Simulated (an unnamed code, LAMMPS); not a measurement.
# Molecular dynamics of glassy 81SiO2-7Na2O-7CaO-4ZnO (mol %) (78 atoms), part 2 of 2

Aim: follow glassy 81SiO2-7Na2O-7CaO-4ZnO (mol %) (78 atoms) for a short time with forces from DFT, then look at structure and electrons in the last frame.

unnamed code; Kohn-Sham DFT, PBE, PAW (set soft_2), plane waves.

The cell: 22 Si, 4 Na, 2 Ca, 1 Zn and 49 O. The quench rate of 1000 K/ps far exceeds what a furnace or splat quench reaches. The network of bonds at the start is that of the classical potential that made the cell. The Brillouin zone is sampled at Γ only, in a cell whose shortest periodic width is 10 Å.

So far. Step 3 (Dynamics at 400 K): Mean square displacement from the first frame to the last: Si 0.046 Å², Na 0.39 Å², Ca 0.25 Å², Zn 0.18 Å², O 0.085 Å².

## Step 3: Dynamics at 400 K (continued)

Mean square displacement against time lag:

```tsv
time lag (fs)	Ca (Å²)	Na (Å²)	O (Å²)	Si (Å²)	Zn (Å²)
1.0	2.3e-5	3.6e-5	7.0e-5	4.4e-5	1.7e-5
13.0	0.00388	0.00591	0.00991	0.00607	0.00263
19.0	0.00809	0.0123	0.0177	0.0104	0.00521
32.0	0.0209	0.0318	0.0340	0.0164	0.0115
44.0	0.0350	0.0533	0.0477	0.0199	0.0163
57.0	0.0509	0.0761	0.0566	0.0239	0.0206
63.0	0.0587	0.0858	0.0596	0.0259	0.0230
76.0	0.0766	0.104	0.0688	0.0303	0.0293
88.0	0.0944	0.118	0.0787	0.0334	0.0356
94.0	0.103	0.124	0.0834	0.0352	0.0384
107.0	0.123	0.136	0.0930	0.0403	0.0431
119.0	0.140	0.147	0.0987	0.0432	0.0469
132.0	0.160	0.160	0.100	0.0432	0.0521
138.0	0.169	0.168	0.100	0.0434	0.0548
151.0	0.191	0.189	0.100	0.0449	0.0605
```

Over the second half of 301 fs the temperature averages 423 K with swings of 36 K r.m.s. The conserved energy stays within 0.20 meV/atom, peak to peak. From first frame to last Na has the largest mean square displacement, 0.39 Å² at the end; the farthest move is 0.91 Å. Over this window the atoms only vibrate about their places. The run spans 0.30 ps, too short for its means to be equilibrium values.

## Step 4: Distances and neighbours late in the run

The g(r) is a mean over the second half.

Density 2.61 g/cm³, 13.38 Å³ an atom.

Mean of 14 frames. g(r), total and by pair (bins of 0.2 Å):

```tsv
r (Å)	total	O-O	O-Si	O-Na	O-Ca	O-Zn	Si-Si
1.50	0.91	0.00	2.59	0.00	0.00	0.00	0.00
1.70	3.56	0.00	10.00	0.00	0.00	0.77	0.00
1.90	0.10	0.00	0.01	0.04	0.08	5.80	0.00
2.10	0.18	0.00	0.00	1.31	1.86	2.23	0.00
2.30	0.33	0.06	0.00	3.29	2.78	0.12	0.00
2.50	0.86	1.90	0.00	1.34	0.72	0.00	0.00
2.70	1.68	3.95	0.05	0.81	0.66	0.00	0.14
2.90	0.84	1.34	0.13	0.43	1.11	0.00	1.49
3.10	0.87	0.71	0.30	0.66	0.38	0.56	3.88
3.30	0.87	0.73	0.62	1.05	0.34	1.17	1.47
3.50	1.01	0.65	1.44	1.03	1.17	0.54	0.03
3.70	1.02	0.59	1.64	1.25	1.11	0.93	0.43
3.90	1.08	0.73	1.61	0.90	0.96	2.02	0.76
4.10	1.15	0.76	1.69	1.03	0.54	1.15	1.11
4.30	1.14	0.82	1.48	0.99	1.35	2.26	1.19
4.50	0.94	0.85	0.86	1.29	1.67	0.90	1.13
4.70	0.95	1.11	0.64	1.35	1.73	0.35	1.08
4.90	1.10	1.52	0.76	0.93	1.18	0.55	0.93
```

## Step 5: Single point at the last frame

The last frame is solved once more, with the analyses that the dynamics left out.

File input.yaml:

```yaml
crystal:
  lattice:
    - [10.14429, 0.0, 0.0]
    - [0.0, 10.14429, 0.0]
    - [0.0, 0.0, 10.14429]
  atoms:
    - { symbol: Si, position: [0.96979, 0.44342, 0.10659] }
    - { symbol: Si, position: [0.23854, 0.48505, 0.20146] }
    - { symbol: Si, position: [0.71908, 0.84464, 0.82701] }
    - { symbol: Si, position: [0.2581, 0.81354, 0.53614] }
    - { symbol: Si, position: [0.11022, 0.40645, 0.83592] }
    - { symbol: Si, position: [0.61837, 0.26454, 0.18261] }
    - { symbol: Si, position: [0.84694, 0.39731, 0.506] }
    - { symbol: Si, position: [0.24361, 0.1161, 0.42199] }
    - { symbol: Si, position: [0.42455, 0.82522, 0.81271] }
    - { symbol: Si, position: [0.33465, 0.18923, 0.15195] }
    - { symbol: Si, position: [0.01391, 0.14429, 0.75942] }
    - { symbol: Si, position: [0.87304, 0.93797, 0.56631] }
    - { symbol: Si, position: [0.47607, 0.79577, 0.33561] }
    - { symbol: Si, position: [0.95545, 0.18775, 0.30457] }
    - { symbol: Si, position: [0.59533, 0.51283, 0.37204] }
    - { symbol: Si, position: [0.09818, 0.55789, 0.60771] }
    - { symbol: Si, position: [0.32133, 0.40608, 0.48462] }
    - { symbol: Si, position: [0.62029, 0.07216, 0.43034] }
    - { symbol: Si, position: [0.62048, 0.26515, 0.6487] }
    - { symbol: Si, position: [0.21025, 0.98923, 0.94041] }
    - { symbol: Si, position: [0.76257, 0.66196, 0.05959] }
    - { symbol: Si, position: [0.44901, 0.67308, 0.06943] }
    - { symbol: Na, position: [0.02124, 0.76403, 0.86702] }
    - { symbol: Na, position: [0.66482, 0.95746, 0.16205] }
    - { symbol: Na, position: [0.91366, 0.99715, 0.04508] }
    - { symbol: Na, position: [0.41856, 0.52697, 0.77668] }
    - { symbol: Ca, position: [0.97599, 0.83959, 0.2629] }
    - { symbol: Ca, position: [0.38118, 0.22398, 0.83066] }
    - { symbol: Zn, position: [0.73125, 0.16902, 0.9101] }
    - { symbol: O, position: [0.58244, 0.40799, 0.24721] }
    - { symbol: O, position: [0.3535, 0.58434, 0.15926] }
    - { symbol: O, position: [0.74322, 0.01367, 0.50459] }
    - { symbol: O, position: [0.91665, 0.15076, 0.87409] }
    - { symbol: O, position: [0.24477, 0.11628, 0.04271] }
    - { symbol: O, position: [0.25909, 0.39764, 0.8687] }
    - { symbol: O, position: [0.46571, 0.47622, 0.45637] }
    - { symbol: O, position: [0.31039, 0.24367, 0.5032] }
    - { symbol: O, position: [0.60064, 0.61917, 0.0714] }
    - { symbol: O, position: [0.28545, 0.33882, 0.15318] }
    - { symbol: O, position: [0.98212, 0.32052, 0.2072] }
    - { symbol: O, position: [0.83245, 0.5211, 0.10928] }
    - { symbol: O, position: [0.22616, 0.46611, 0.35872] }
    - { symbol: O, position: [0.95646, 0.86323, 0.46824] }
    - { symbol: O, position: [0.63694, 0.14424, 0.28606] }
    - { symbol: O, position: [0.7687, 0.33915, 0.63376] }
    - { symbol: O, position: [0.48128, 0.21014, 0.09875] }
    - { symbol: O, position: [0.09119, 0.53884, 0.15506] }
    - { symbol: O, position: [0.71361, 0.9526, 0.94043] }
    - { symbol: O, position: [0.5434, 0.93632, 0.38991] }
    - { symbol: O, position: [0.13758, 0.71031, 0.5629] }
    - { symbol: O, position: [0.34096, 0.80631, 0.67825] }
    - { symbol: O, position: [0.11229, 0.89223, 0.00975] }
    - { symbol: O, position: [0.80601, 0.78097, 0.15481] }
    - { symbol: O, position: [0.56572, 0.18894, 0.51747] }
    - { symbol: O, position: [0.89972, 0.05609, 0.24402] }
    - { symbol: O, position: [0.16166, 0.07153, 0.80824] }
    - { symbol: O, position: [0.3456, 0.11823, 0.29719] }
    - { symbol: O, position: [0.34497, 0.75684, 0.41493] }
    - { symbol: O, position: [0.01564, 0.38899, 0.96161] }
    - { symbol: O, position: [0.73387, 0.25593, 0.07622] }
    - { symbol: O, position: [0.36667, 0.9487, 0.89074] }
    - { symbol: O, position: [0.50042, 0.3541, 0.69679] }
    - { symbol: O, position: [0.60041, 0.15066, 0.76574] }
    - { symbol: O, position: [0.97566, 0.48937, 0.52762] }
    - { symbol: O, position: [0.57419, 0.8057, 0.76286] }
    - { symbol: O, position: [0.96277, 0.07383, 0.61633] }
    - { symbol: O, position: [0.24828, 0.49734, 0.59937] }
    - { symbol: O, position: [0.78836, 0.70093, 0.89848] }
    - { symbol: O, position: [0.09575, 0.14694, 0.36697] }
    - { symbol: O, position: [0.7369, 0.4927, 0.44254] }
    - { symbol: O, position: [0.58638, 0.67396, 0.34451] }
    - { symbol: O, position: [0.06103, 0.54841, 0.76256] }
    - { symbol: O, position: [0.88468, 0.26578, 0.42142] }
    - { symbol: O, position: [0.24264, 0.97226, 0.50461] }
    - { symbol: O, position: [0.83401, 0.85646, 0.71583] }
    - { symbol: O, position: [0.38799, 0.69764, 0.92495] }
    - { symbol: O, position: [0.45644, 0.81046, 0.17375] }
    - { symbol: O, position: [0.0686, 0.29895, 0.72086] }
kpoints:
  mp_grid: { grid: [1, 1, 1] }
hamiltonian:
  xc: pbe
scf:
  occupations: { method: fixed }
output:
  forces: true
  stress: true
  populations: true
  dos:
    method: { smearing: { sigma: 0.08 } }
    de: 0.1
    projected: { site_lists: { Ca: [Ca], Na: [Na], O: [O], Si: [Si], Zn: [Zn] } }
  eigenvalues: true
  write_density: true
  write_potential: true
  volumetric_format: npy
```

Launch:

```sh
dft run input.yaml --threads 4 --pin off --max-ram 8192MiB --backend cpu --events-out ev --progress --plain --runs-dir out
```

Numbers of over 12 decimals in the logs are rounded to 6 here.

Log:

```text
[...]
Crystal: 78 atoms, lattice volume = 1043.915 Å³
Basis set: ecut = 420 eV, 20341 PW (Γ), exchange–correlation on 144×144×144 points (8 copies of the dense FFT grid, shifted against one another)
Bands: 303, of which v1, the nominal top of the filled ones, is band 225 counted from 1 (224 counted from 0)
Symmetry: 1 space group operations
[...]
k-points: 1
[...]
SCF iter   1: F=—  HF=-54768.054997 eV  |F-HF|=—  |Δ(HF+E_count)|=         —  Δρ=2.33e-3  dr2=8.31e-2  ethr=1.77e-3  ⟨swp⟩=5.0  Hψ=1183  notcnv=0  defer=76
[...]
SCF iter   9: F=-54768.048702 eV  HF=-54768.048702 eV  |F-HF|=1.02e-9  |Δ(HF+E_count)|=   1.81e-7  Δρ=2.49e-6  dr2=5.50e-8  ethr=2.22e-11  ⟨swp⟩=22.0  Hψ=3031  notcnv=0
SCF 1 converged in 9 iterations: F = -54768.048702 eV  dr2 = 5.50e-8
[...]
SCF converged after 9 iterations
Free energy (F): -54768.048702 eV
[...]
Internal energy: -54768.048702 eV  (E = F + TS)
E sigma→0 (E₀):  -54768.048702 eV
Fermi energy:    4.173152 eV
[...]
--- Forces (eV/Å), atoms counted from 1 ---
  atom   1  Si     0.85389600    -2.32646764    -0.34184895
  atom   2  Si    -0.79389639    -1.77070716     0.29890197
  atom   3  Si     1.47954196    -1.17243344     1.22037356
  atom   4  Si     0.27546213     0.31645650     1.51602674
  atom   5  Si    -1.53651750    -0.04806032    -0.57024046
  atom   6  Si    -0.48917581    -0.11752585    -1.58658409
  atom   7  Si     0.12240912    -1.30781632    -0.04313384
  atom   8  Si    -1.03445662     0.49219215     0.22984289
  atom   9  Si    -0.79137585    -1.49081627    -0.13485748
  atom  10  Si    -0.52438519     0.38406386     0.46207587
  atom  11  Si     1.74222550     0.32925070    -3.54190297
  atom  12  Si    -0.92490302     3.45934061     3.67833472
  atom  13  Si     2.27772500     0.19947582    -0.77226353
  atom  14  Si     0.59032413     1.72426963    -1.29516443
[...]
atom  77  O     -0.30515789    -0.23291748    -0.79898937
  atom  78  O     -0.38914552    -1.64027599     0.21599072
  max |Σ_I F_I| component: 8.64e-5 eV/Å
--- Stress (GPa, compression-positive) ---
        1.788953      -2.058428      -1.256599
       -2.058426      -1.972008       0.792789
       -1.256599       0.792789       2.759786
  P = ⅓ Tr σ = 0.8589 GPa (8.589 kbar)
--- Band table (eV) ---
[...]
--- Löwdin populations: 78 sites ---
  site symbol       q [e]
     0     Si      2.2436
     1     Si      2.2277
     2     Si      2.3310
[...]
77      O      6.8022
  spilling = 0.012430 (of n_electrons = 450.000000)
```

Run time: 11 s. Hardware: 4 threads of Arm Neoverse V2, shared host; peak memory 1.3 GiB.

Read from the output:

```yaml
free_energy: -54768.0487 eV
free_energy_per_atom: -702.1545 eV/atom
scf_cycles: 9
pressure: 0.8589 GPa
r_m_s_force_component: 0.9833 eV/Å
longest_force: 5.133 eV/Å
fermi_energy: 4.173 eV
spacing_of_highest_filled_and_lowest_empty_level: 3.091 eV
spilling_of_the_projection: 0.01243
```

Length of the force by element:

```tsv
element	coordination	atoms	mean length of the force (eV/Å)	spread	least	most
Ca	all	2	0.719	0.024	0.695	0.743
Na	all	4	0.731	0.417	0.298	1.17
O	all	49	1.34	0.651	0.382	2.91
Si	all	22	2.01	1.03	0.684	5.13
Zn	all	1	0.935	0	0.935	0.935
```

Löwdin charges by element (they lack the spilled electrons, 0.072 e an atom on average):

```tsv
element	coordination	atoms	mean charge (e)	spread	least	most
Ca	all	2	1.81	0.0039	1.81	1.81
Na	all	4	0.801	0.0207	0.767	0.822
O	all	49	-0.830	0.0792	-1.01	-0.760
Si	all	22	1.72	0.0443	1.63	1.79
Zn	all	1	1.49	0	1.49	1.49
```

Density of states as counts of states in windows of 1 eV (from the Fermi level), total and the larger projections:

```tsv
from (eV)	to (eV)	total	O p	Si p	O s
-18	-17	16.3	0.3	2.1	12.5
-17	-16	5.9	0.1	0.7	4.6
-16	-11	0.0	0.0	0.0	0.0
-11	-10	8.1	5.3	0.3	0.3
-10	-9	8.6	5.8	0.6	0.4
-9	-8	14.6	10.2	1.5	0.6
-8	-7	18.0	13.4	3.1	0.4
-7	-6	24.7	18.9	4.9	0.3
-6	-5	22.8	16.7	2.6	1.0
-5	-4	48.0	36.6	3.1	1.5
-4	-3	55.6	49.5	2.2	1.1
-3	-2	54.0	49.9	1.4	0.6
-2	-1	37.1	34.8	0.7	0.3
-1	0	11.4	10.6	0.2	0.1
0	1	1.0	1.0	0.0	0.0
1	2	0.0	0.0	0.0	0.0
2	3	0.1	0.0	0.0	0.0
3	4	1.9	0.1	0.1	0.5
4	5	6.3	0.7	1.2	0.9
```

The curve was stored every 0.100 eV, coarse against its broadening of 0.08 eV, so these counts are rough.

With fixed occupations the program's Fermi level is the highest filled level; weight inside the gap is the broadening of levels at its edges.

Between -26 and -18 eV lie 112 more states.

The levels nearest the highest filled one (over half full), pooled over k-points and spins:

```tsv
level less the highest filled one (eV)	occupation
-0.974	2
-0.925	2
-0.845	2
-0.718	2
-0.605	2
0	2
3.09	0
4.50	0
4.71	0
4.94	0
5.03	0
5.20	0
```

Electrostatic potential energy in the ac plane at fractional y = 0.825, with atoms of Si and Ca and O within 0.2 Å of it. With pseudopotentials it is smooth inside the atoms' cores, unlike the true potential.

Ten even steps from '0' (-48 eV) to '9' (10 eV), each cell a mean:
```
9999999999999999999999999999
8899999999988899998888999998
6689999998744689987434799987
6689999987300268874000589988
8889999987200153244001589998
9999999997521451026535546999
9999999963367885368888313899
9999999840159999999999635899
9999988753489999999999999999
9999873236899999999999998999
9999840004899999999999988999
9999850004899999999999999866
7999874357899999999999999733
8999988887787778999999999865
9999999998874236899999999988
6889999999850004899999999875
1578999999862015899999998620
0378999999986568899999998500
2588999999973369999999888620
6789999999951149999997458876
8999999999973369999997448988
9999999999998899999999889999
9999999999999999999999999999
9987999999999999999999999999
```
Columns run along a (10.1 Å; values clipped at the 3rd and 97th percentile), rows up along c (10.1 Å). Atoms in or near the plane, at fractional coordinates: Si at (0.72, 0.83), Si at (0.26, 0.54), Si at (0.42, 0.81), Ca at (0.98, 0.26), O at (0.34, 0.68), O at (0.57, 0.76), O at (0.46, 0.17).

Valence density in the ac plane at fractional y = 0.825, with atoms of Si and Ca and O within 0.2 Å of it. It is the smooth field of the valence electrons, not physical close to the nuclei.

Ten steps, logarithmic in the rise over the least value, from '_' (0.0 e/Å³) to '@' (6.3 e/Å³), each cell a mean:
```
::--==++==--..........::....______....::::::::..________
----------::......::----::::........::------::::..____::
**++--::....__....::--------::::::::----------::......--
**++--..______....------::--==++++++==--::------::....--
--::..________..::----::::==**%%%%##++--::--++====::..::
____________..::==++++==--==##@@@@%%**==--++######==::..
____________..==##%%%%**====++##%%##==----++%%@@%%**--..
__________..::++%%@@@@##==::--====--::..::==##%%##++::..
______....::--++##%%%%++--..........____..::==++==--::..
......::::----==++++++--..________________..::::::::::::
--::..::----::::------..____________________..::--======
++--::::::--::::--==--::..__________________..::--++####
**==::....::----++++++--::........____________::==**%%%%
++--..__....::--++****++--------::..__________..--++####
--::..______..::==++++++==--====--::____________::--====
++--..________..::--====--::------..____________..--++**
%%**--__________....::----------::..__________..::++%%@@
@@##--____________..::==++++==--::..____..::::::--**@@@@
%%**::____________..--**%%%%**==::____..::==++++==++%%@@
++--..____________..==##@@@@%%==::____..--**%%##++==++++
........__________..--**%%%%##==..____::==**%%##++--::::
....::::::..________::==++++==::..____..--==**++==::..__
..--==++==::..______....::::....______....::--::::..____
::==++**++--..______........________..............______
```
Columns run along a (10.1 Å), rows up along c (10.1 Å). Atoms in or near the plane, at fractional coordinates: Si at (0.72, 0.83), Si at (0.26, 0.54), Si at (0.42, 0.81), Ca at (0.98, 0.26), O at (0.34, 0.68), O at (0.57, 0.76), O at (0.46, 0.17).

Mean Löwdin charges: Ca +1.81, Na +0.80, O -0.83, Si +1.72, Zn +1.49 e (they miss 1.2 % of the electrons, so they add up to more than the cell's charge).

A closer look about Si12, which bears the longest force: 10 atoms, nearest first, numbered in the order of the input, with positions taken from that point.

```tsv
atom	x	y	z	distance (Å)	Löwdin charge (e)	Fx	Fy	Fz (eV/Å)
Si12	0.00	0.00	0.00	0.00	1.69	-0.92	3.46	3.68
O43	0.85	-0.76	-0.99	1.51	-0.97	0.95	-2.05	-1.80
O32	-1.32	0.77	-0.63	1.65	-0.79	1.41	-1.08	0.86
O66	0.91	1.38	0.51	1.73	-0.78	0.29	-0.50	1.95
O75	-0.40	-0.83	1.52	1.77	-0.80	0.36	1.08	-2.41
Si11	1.43	2.09	1.96	3.20	1.67	1.74	0.33	-3.54
Si18	-2.56	1.36	-1.38	3.21	1.76	0.20	-0.16	-1.44
Si3	-1.56	-0.95	2.64	3.21	1.67	1.48	-1.17	1.22
Ca27	1.04	-1.00	-3.08	3.40	1.81	0.45	0.28	0.45
O55	0.27	1.20	-3.27	3.49	-0.99	-0.30	-0.76	-0.27
```

## Step 6: What came out

| Quantity | Value |
| --- | --- |
| mean temperature, second half | 422.8 K |
| temperature swing, second half | 36.28 K |
| slope of the conserved energy against time, by least squares | -0.2538 meV/atom/ps |
| free energy per atom | -702.1545 eV/atom |
| pressure | 0.8589 GPa |
| r.m.s. force component | 0.9833 eV/Å |
| gap (highest filled to lowest empty level) | 3.091 eV |
| wall time of the 2 DFT runs | 20 min |

What this shows: Over the second half of 301 fs the temperature averages 423 K with swings of 36 K r.m.s. The conserved energy stays within 0.20 meV/atom, peak to peak. The run spans 0.30 ps, too short for its means to be equilibrium values. Between filled and empty levels lie 3.09 eV (at Γ alone); a semilocal functional tends to put such gaps too low. In a disordered cell it changes from sample to sample, and tail or defect levels can set it.

Caveats: The stress is far from hydrostatic: its diagonal is 1.8, -2.0, 2.8 GPa, compression counted positive. The pressure of a single frame lacks the kinetic term, about 0.44 GPa here.

[Logs are printed without paths, hosts, clocks, repeated set-up lines and the standing remarks that a program may print on its own settings, such as how far it seeks lower states.]

[Hosts, paths, dates, database ids (printed as entryN), source tags and the programs' standing remarks are cut or masked in the printed files.]
